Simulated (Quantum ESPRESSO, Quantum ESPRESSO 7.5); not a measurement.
# 1T-ZrS2, 3 layers, AA stacking against a metal electrode, stepped through the charge of the slab

What law, if any, do the results for 1T-ZrS2, 3 layers, AA stacking against a metal electrode follow against the charge of the slab?

Calculated with Quantum ESPRESSO 7.5; plane-wave DFT, PBE, GBRV ultrasoft pseudopotentials (geometry by pw.x at PBE-D3(BJ), GBRV ultrasoft).

## 1. Starting point

The cell holds 9 atoms: 6 S and 3 Zr. Its edges and angles: a = 3.680 Å, b = 3.680 Å, c = 31.852 Å, α = 90.0°, β = 90.0°, γ = 120.0°. It derives from ZrS2. Vacuum lies along c.

Set-up: The slab is relaxed neutral under PBE-D3(BJ), then held. ESM with bc3: vacuum below and a metal electrode about 6 Å above the top atoms. Fermi-Dirac smearing of 0.004 Ry and a dense mesh. Charges are set per cell from the starting area.

Members 2, 3, 4.5, 6, 7 and 8 took the same steps and show in the table alone.

## 2. Variable-cell relaxation of the reference

What the set-up leaves free in this member is relaxed.

File ref.relax.in:

```
&control
  prefix = 'ref.relax'
  outdir = './out'
  pseudo_dir = './pseudo'
  nstep = 80
  forc_conv_thr = 0.0004
  calculation = 'vc-relax'
  etot_conv_thr = 1e-06
/
&system
  ibrav = 0
  nat = 9
  ntyp = 2
  ecutwfc = 50
  ecutrho = 250
  vdw_corr = 'grimme-d3'
  dftd3_version = 4
  occupations = 'smearing'
  smearing = 'fd'
  degauss = 0.004
/
&electrons
  conv_thr = 1e-09
  mixing_beta = 0.4
  electron_maxstep = 120
  mixing_mode = 'plain'
/
&ions
/
&cell
  cell_dofree = '2Dxy'
  press_conv_thr = 0.3
/
ATOMIC_SPECIES
  S   32.0600  s_pbe_v1.4.uspp.F.UPF
  Zr  91.2240  zr_pbe_v1.uspp.F.UPF
CELL_PARAMETERS angstrom
  3.68000000000000 0.00000000000000 0.00000000000000
  -1.84000000000000 3.18697348592673 0.00000000000000
  0.00000000000000 0.00000000000000 31.85241239049588
ATOMIC_POSITIONS crystal
  S   0.666666666700 0.333333333300 0.251158370736
  Zr  0.000000000000 0.000000000000 0.300617797726
  S   0.333333333300 0.666666666700 0.350077224716
  S   0.666666666700 0.333333333300 0.450540573010
  Zr  0.000000000000 0.000000000000 0.500000000000
  S   0.333333333300 0.666666666700 0.549459426990
  S   0.666666666700 0.333333333300 0.649922775284
  Zr  0.000000000000 0.000000000000 0.699382202274
  S   0.333333333300 0.666666666700 0.748841629264
K_POINTS automatic
  12 12 1 0 0 0
```

On the command line:

```console
$ OMP_NUM_THREADS=1 mpirun -n 4 pw.x -nk 4 -in ref.relax.in > ref.relax.out
```

The program printed:

```text
Program PWSCF v.7.5 starts
[citation notice left out]

     Parallel version (MPI & OpenMP), running on       4 processor cores
     Number of MPI processes:                 4
     Threads/MPI process:                     1

     MPI processes distributed on     1 nodes
[...]
Current dimensions of program PWSCF are:
     Max number of different atomic species (ntypx) = 10
     Max number of k-points (npk) =  40000
     Max angular momentum in pseudopotentials (lmaxx) =  4
     Message from routine setup:
     using ibrav=0 with symmetry is DISCOURAGED, use correct ibrav instead

     K-points division:     npool     =       4
     Subspace diagonalization in iterative solution of the eigenvalue problem:
     a serial algorithm will be used

     G-vector sticks info
     --------------------
     sticks:   dense  smooth     PW     G-vecs:    dense   smooth      PW
     Sum         847     673    199               168573   120595   19401

     Using Slab Decomposition

     bravais-lattice index     =            0
     lattice parameter (alat)  =       6.9542  a.u.
     unit-cell volume          =    2520.9556 (a.u.)^3
     number of atoms/cell      =            9
     number of atomic types    =            2
     number of electrons       =        72.00
     number of Kohn-Sham states=           43
     kinetic-energy cutoff     =      50.0000  Ry
     charge density cutoff     =     250.0000  Ry
     scf convergence threshold =      1.0E-09
     mixing beta               =       0.4000
     number of iterations used =            8  plain     mixing
     energy convergence thresh.=      1.0E-06
     force convergence thresh. =      4.0E-04
     press convergence thresh. =      3.0E-01
     Exchange-correlation= SLA  PW   PBE  PBE
                           (   1   4   3   4   0   0   0)
     nstep                     =           80

     celldm(1)=   6.954192  celldm(2)=   0.000000  celldm(3)=   0.000000
     celldm(4)=   0.000000  celldm(5)=   0.000000  celldm(6)=   0.000000

     crystal axes: (cart. coord. in units of alat)
               a(1) = (   1.000000   0.000000   0.000000 )
               a(2) = (  -0.500000   0.866025   0.000000 )
               a(3) = (   0.000000   0.000000   8.655547 )

     reciprocal axes: (cart. coord. in units 2 pi/alat)
               b(1) = (  1.000000  0.577350 -0.000000 )
               b(2) = (  0.000000  1.154701  0.000000 )
               b(3) = (  0.000000 -0.000000  0.115533 )

     PseudoPot. # 1 for S  read from file:
     ./pseudo/s_pbe_v1.4.uspp.F.UPF
     Pseudo is Ultrasoft + core correction, Zval =  6.0
     Generated by new atomic code, or converted to UPF format
     Using radial grid of  907 points,  6 beta functions with:
                l(1) =   0
                l(2) =   0
                l(3) =   1
                l(4) =   1
                l(5) =   2
                l(6) =   2
     Q(r) pseudized with  8 coefficients,  rinner =    1.300   1.300   1.300
                                                       1.300   1.300

     PseudoPot. # 2 for Zr read from file:
     ./pseudo/zr_pbe_v1.uspp.F.UPF
     Pseudo is Ultrasoft + core correction, Zval = 12.0
     Generated by new atomic code, or converted to UPF format
     Using radial grid of  887 points,  6 beta functions with:
                l(1) =   0
                l(2) =   0
                l(3) =   1
                l(4) =   1
                l(5) =   2
                l(6) =   2
     Q(r) pseudized with  6 coefficients,  rinner =    1.200   1.200   1.200
                                                       1.200   1.200

     atomic species   valence    mass     pseudopotential
     S                 6.00    32.06000     S ( 1.00)
     Zr               12.00    91.22400     Zr( 1.00)

     12 Sym. Ops., with inversion, found

   Cartesian axes

     site n.     atom                  positions (alat units)
         1        S      tau(   1) = (   0.5000000   0.2886751   2.1739130  )
         2        Zr     tau(   2) = (   0.0000000   0.0000000   2.6020114  )
         3        S      tau(   3) = (  -0.0000000   0.5773503   3.0301098  )
         4        S      tau(   4) = (   0.5000000   0.2886751   3.8996750  )
         5        Zr     tau(   5) = (   0.0000000   0.0000000   4.3277734  )
         6        S      tau(   6) = (  -0.0000000   0.5773503   4.7558718  )
         7        S      tau(   7) = (   0.5000000   0.2886751   5.6254370  )
         8        Zr     tau(   8) = (   0.0000000   0.0000000   6.0535354  )
         9        S      tau(   9) = (  -0.0000000   0.5773503   6.4816338  )

     --------------------------------------------
     DFT-D3 Dispersion Correction (3-body terms):
     --------------------------------------------
       Reference C6 values for interpolation:

         atom   Coordination number   C6
         S          0.000           268.01
         S          0.995           261.99
         S          1.990           251.62
         Zr         0.000          3645.44
         Zr         1.935          1137.36
         Zr         3.911           917.38

       Values used:

         atom   Coordination number  R0_AB[au]  C6      C8
         S          3.068            3.128    251.62  12327.26
         Zr         9.081            3.836    917.38 152111.45
         S          3.106            3.128    251.62  12327.26
         S          3.107            3.128    251.62  12327.26
         Zr         9.094            3.836    917.38 152111.45
         S          3.107            3.128    251.62  12327.26
         S          3.106            3.128    251.62  12327.26
         Zr         9.081            3.836    917.38 152111.45
         S          3.068            3.128    251.62  12327.26

         Molecular C6 ( Ry / a.u.^6 ) =     34456.87

     number of k points=    19  Fermi-Dirac smearing, width (Ry)=  0.0040
                       cart. coord. in units 2pi/alat
        k(    1) = (   0.0000000   0.0000000   0.0000000), wk =   0.0138889
        k(    2) = (   0.0000000   0.0962250   0.0000000), wk =   0.0833333
        k(    3) = (   0.0000000   0.1924501   0.0000000), wk =   0.0833333
        k(    4) = (   0.0000000   0.2886751   0.0000000), wk =   0.0833333
        k(    5) = (   0.0000000   0.3849002   0.0000000), wk =   0.0833333
        k(    6) = (   0.0000000   0.4811252   0.0000000), wk =   0.0833333
        k(    7) = (   0.0000000  -0.5773503   0.0000000), wk =   0.0416667
        k(    8) = (   0.0833333   0.1443376   0.0000000), wk =   0.0833333
[...]
smearing contrib. (-TS)   =      -0.00000314 Ry
     internal energy E=F+TS    =    -443.26330151 Ry

     The total energy is F=E-TS. E is the sum of the following terms:
     one-electron contribution =   -3021.01705384 Ry
     hartree contribution      =    1519.77589688 Ry
     xc contribution           =    -103.91415731 Ry
     ewald contribution        =    1162.08118573 Ry
     DFT-D3 Dispersion         =      -0.18917297 Ry

     convergence has been achieved in  14 iterations

     negative rho (up, down):  1.892E-01 0.000E+00

     Forces acting on atoms (cartesian axes, Ry/au):

     atom    1 type  1   force =     0.00000000    0.00000000    0.02226118
     atom    2 type  2   force =    -0.00000000    0.00000000    0.00154897
     atom    3 type  1   force =     0.00000000    0.00000000   -0.01932823
     atom    4 type  1   force =     0.00000000    0.00000000    0.02010783
     atom    5 type  2   force =     0.00000000    0.00000000    0.00000000
     atom    6 type  1   force =     0.00000000    0.00000000   -0.02010783
     atom    7 type  1   force =    -0.00000000   -0.00000000    0.01932823
     atom    8 type  2   force =     0.00000000   -0.00000000   -0.00154897
     atom    9 type  1   force =    -0.00000000   -0.00000000   -0.02226118

     Total force =     0.050515     Total SCF correction =     0.000018

     Computing stress (Cartesian axis) and pressure

     negative rho (up, down):  1.892E-01 0.000E+00
          total   stress  (Ry/bohr**3)                   (kbar)     P=      -15.85
  -0.00006753   0.00000000  -0.00000000           -9.93        0.00       -0.00
  -0.00000000  -0.00006753  -0.00000000           -0.00       -9.93       -0.00
   0.00000000   0.00000000  -0.00018811            0.00        0.00      -27.67

     Energy error            =      1.5E-02 Ry
     Gradient error          =      2.2E-02 Ry/Bohr
     Cell gradient error     =      9.9E+00 kbar

     number of scf cycles    =   3
     number of bfgs steps    =   2

     enthalpy           old  =    -443.2486558717 Ry
     enthalpy           new  =    -443.2633046559 Ry

     CASE: enthalpy          _new < enthalpy          _old

     new trust radius        =       0.0703537413 bohr
     new conv_thr            =       0.0000000006 Ry

     new unit-cell volume =   2427.82586 a.u.^3 (   359.76667 Ang^3 )
     density =      2.15102 g/cm^3

CELL_PARAMETERS (angstrom)
   3.611386626  -0.000000000   0.000000000
  -1.805693313   3.127552561   0.000000000
   0.000000000   0.000000000  31.852412390

ATOMIC_POSITIONS (crystal)
S                0.6666666667        0.3333333333        0.2542687191
Zr              -0.0000000000       -0.0000000000        0.3007543466
S                0.3333333333        0.6666666667        0.3472071291
S                0.6666666667        0.3333333333        0.4534486961
Zr               0.0000000000        0.0000000000        0.5000000000
S                0.3333333333        0.6666666667        0.5465513039
S                0.6666666667        0.3333333333        0.6527928709
Zr               0.0000000000        0.0000000000        0.6992456534
S                0.3333333333        0.6666666667        0.7457312809

[...]
NEW-OLD atomic charge density approx. for the potential
     New effective cutoffs (rho, wfc):  259.51   51.91

     Check: negative core charge=   -0.000001

     negative rho (up, down):  1.900E-01 0.000E+00

     total cpu time spent up to now is      370.7 secs

     per-process dynamical memory:   203.2 Mb

[...]
!    total energy              =    -443.26807360 Ry
[...]
Total force =     0.004547     Total SCF correction =     0.000010
[...]
number of bfgs steps    =   3
[...]
new trust radius        =       0.0119445203 bohr
[...]
!    total energy              =    -443.26828399 Ry
[...]
Total force =     0.006740     Total SCF correction =     0.000017
[...]
number of bfgs steps    =   4
[...]
new trust radius        =       0.0131389723 bohr
[...]
!    total energy              =    -443.27438412 Ry
[...]
Total force =     0.028886     Total SCF correction =     0.000024
[...]
number of bfgs steps    =  20
[...]
new trust radius        =       0.0651183991 bohr
[...]
Self-consistent Calculation

     iteration #  1     ecut=    50.00 Ry     beta= 0.40
     Davidson diagonalization with overlap
     ethr =  1.00E-06,  avg # of iterations =  8.8

     negative rho (up, down):  1.926E-01 0.000E+00

     total cpu time spent up to now is     2291.5 secs

     total energy              =    -443.27506533 Ry
     estimated scf accuracy    <       0.00065409 Ry

[...]
iteration # 12     ecut=    50.00 Ry     beta= 0.40
[...]
negative rho (up, down):  1.926E-01 0.000E+00

[...]
End of self-consistent calculation

          k = 0.0000 0.0000 0.0000 ( 15033 PWs)   bands (ev):

   -47.7572 -47.7572 -47.7451 -25.8366 -25.8365 -25.8315 -25.6736 -25.6736
   -25.6736 -25.6736 -25.6661 -25.6661 -11.6141 -11.4664 -11.3498 -10.4406
   -10.2367 -10.0815  -3.2526  -2.8236  -2.3298  -1.7000  -1.7000  -1.6310
    -1.6310  -1.6251  -1.6251  -0.4130   0.2954   0.9393   0.9393   1.0104
     1.0308   1.0308   1.0794   1.0794   2.7163   2.7163   2.7457   2.7457
     2.7563   2.7563   3.6197

          k =-0.0000 0.0972 0.0000 ( 15051 PWs)   bands (ev):

   -47.7558 -47.7558 -47.7437 -25.8324 -25.8323 -25.8273 -25.6931 -25.6931
   -25.6858 -25.6778 -25.6778 -25.6703 -11.5395 -11.3937 -11.2770 -10.4442
   -10.2478 -10.1013  -3.1617  -2.7599  -2.2760  -1.8663  -1.7561  -1.7293
    -1.6579  -1.5871  -1.5786  -0.1364   0.3489   0.5070   0.5682   0.6415
     0.7235   0.8245   0.8832   1.0707   2.7828   2.8184   2.8380   2.9686
     2.9992   3.0120   3.6980

          k =-0.0000 0.1943 0.0000 ( 15025 PWs)   bands (ev):

   -47.7519 -47.7519 -47.7399 -25.8209 -25.8209 -25.8157 -25.7458 -25.7458
   -25.7391 -25.6891 -25.6891 -25.6817 -11.3315 -11.1923 -11.0758 -10.4516
   -10.2761 -10.1535  -2.9194  -2.6401  -2.2019  -2.1435  -1.8756  -1.8085
    -1.5562  -1.4797  -1.4628  -0.4899  -0.3847  -0.3448   0.3273   0.3415
     0.4538   0.5222   0.6839   1.0430   2.7342   2.7616   2.7803   3.4779
     3.4939   3.4958   3.9283

          k =-0.0000 0.2915 0.0000 ( 15028 PWs)   bands (ev):

   -47.7467 -47.7467 -47.7346 -25.8195 -25.8195 -25.8139 -25.8024 -25.8024
   -25.7968 -25.7044 -25.7044 -25.6972 -11.0415 -10.9179 -10.8037 -10.4456
   -10.3014 -10.2115  -2.7501  -2.5806  -2.2280  -2.1379  -1.9271  -1.7934
    -1.4643  -1.3942  -1.3786  -1.3474  -1.1986  -0.9966   0.0507   0.1731
     0.2479   0.3693   0.5873   0.8455   2.5441   2.5669   2.6061   3.9099
     3.9443   3.9658   4.2108

          k =-0.0000 0.3886 0.0000 ( 15050 PWs)   bands (ev):

   -47.7415 -47.7415 -47.7293 -25.8877 -25.8877 -25.8826 -25.7882 -25.7882
   -25.7826 -25.7198 -25.7198 -25.7127 -10.7860 -10.6870 -10.5913 -10.3715
   -10.2587 -10.1965  -2.8911  -2.6942  -2.5464  -2.3002  -2.1136  -1.8081
    -1.6482  -1.4497  -1.3548  -1.3080  -1.2404  -0.9379  -0.0936  -0.0669
     0.0679   0.1509   0.2453   0.5838   2.3311   2.3863   2.4391   4.2157
     4.2563   4.2869   4.4786

          k =-0.0000 0.4858 0.0000 ( 15046 PWs)   bands (ev):

   -47.7376 -47.7376 -47.7255 -25.9380 -25.9380 -25.9335 -25.7766 -25.7766
   -25.7708 -25.7309 -25.7309 -25.7239 -10.6878 -10.6052 -10.5548 -10.2011
   -10.1076 -10.0628  -3.2404  -3.1122  -3.0598  -2.2670  -2.0022  -1.6776
    -1.4905  -1.3900  -1.3336  -1.3059  -1.0857  -0.9811  -0.4907  -0.0677
    -0.0497   0.0801   0.1744   0.3565   2.1891   2.2614   2.3179   4.4253
     4.4503   4.4643   4.7169

[...]
-10.0918 -10.0749  -3.0761  -2
[key lines of the parts left out:]
total energy              =    -443.27523177 Ry
the Fermi energy is     1.6300 ev
```

It took 47 min on 4 MPI ranks of Arm Neoverse V1, shared host; peak memory 1.4 GiB; 3.1 h of CPU time.

Relaxation path (22 of 26):

| step | energy less that of the first step (eV) | largest force (eV/Å) | volume (Å³) |
| --- | --- | --- | --- |
| 1 | 0.0000 | 1.3660 | 373.57 |
| 2 | -0.2719 | 1.0161 | 369.08 |
| 3 | -0.4712 | 0.5724 | 364.19 |
| 5 | -0.5390 | 0.0998 | 360.64 |
| 6 | -0.5420 | 0.1075 | 361.60 |
| 7 | -0.5461 | 0.0984 | 363.04 |
| 8 | -0.5497 | 0.0631 | 365.22 |
| 9 | -0.5504 | 0.0400 | 365.89 |
| 11 | -0.5513 | 0.0691 | 366.13 |
| 12 | -0.5521 | 0.0845 | 366.17 |
| 13 | -0.5536 | 0.1019 | 366.20 |
| 14 | -0.5558 | 0.1219 | 366.24 |
| 15 | -0.5592 | 0.1454 | 366.28 |
| 16 | -0.5642 | 0.1735 | 366.33 |
| 18 | -0.5821 | 0.2741 | 366.44 |
| 19 | -0.5965 | 0.3427 | 366.50 |
| 20 | -0.6126 | 0.4027 | 366.58 |
| 21 | -0.6220 | 0.3727 | 366.56 |
| 22 | -0.6335 | 0.2601 | 366.41 |
| 24 | -0.6452 | 0.0123 | 365.87 |
| 25 | -0.6452 | 0.0088 | 365.87 |
| 26 | -0.6451 | 0.0088 | 365.87 |

| cell as run | before | after | change |
| --- | --- | --- | --- |
| a (Å) | 3.680 | 3.642 | -1.0 % |
| b (Å) | 3.680 | 3.642 | -1.0 % |

The atoms that moved most (Å, along periodic axes as changes of fractional coordinates times the final cell, across vacuum about the mean position):

| atom | dx | dy | dz | length |
| --- | --- | --- | --- | --- |
| S1 | 0.000 | 0.000 | 0.706 | 0.706 |
| S9 | 0.000 | 0.000 | -0.706 | 0.706 |
| Zr2 | 0.000 | 0.000 | 0.592 | 0.592 |
| Zr8 | 0.000 | 0.000 | -0.592 | 0.592 |
| S7 | 0.000 | 0.000 | -0.475 | 0.475 |
| S3 | 0.000 | 0.000 | 0.475 | 0.475 |
| S6 | 0.000 | 0.000 | -0.118 | 0.118 |
| S4 | 0.000 | 0.000 | 0.118 | 0.118 |

 The last row is no step: it is a fresh SCF in the final cell with a new plane-wave basis, +0 meV from the row before.

Read from the output:

* free energy: -6031.0784 eV
* Fermi energy: 1.616 eV

(Part 1 of 3 ends here.)

[Logs are printed without paths, hosts, clocks, repeated set-up lines and the standing remarks that a program may print on its own settings, such as how far it seeks lower states.]

[Hosts, paths, dates, database ids (printed as entryN), source tags and the programs' standing remarks are cut or masked in the printed files.]

[Maps of the electrostatic potential energy from the unnamed code leave out the sawtooth potential of an applied field or a dipole correction, so their vacuum need not be flat; planar profiles and work functions include it.]
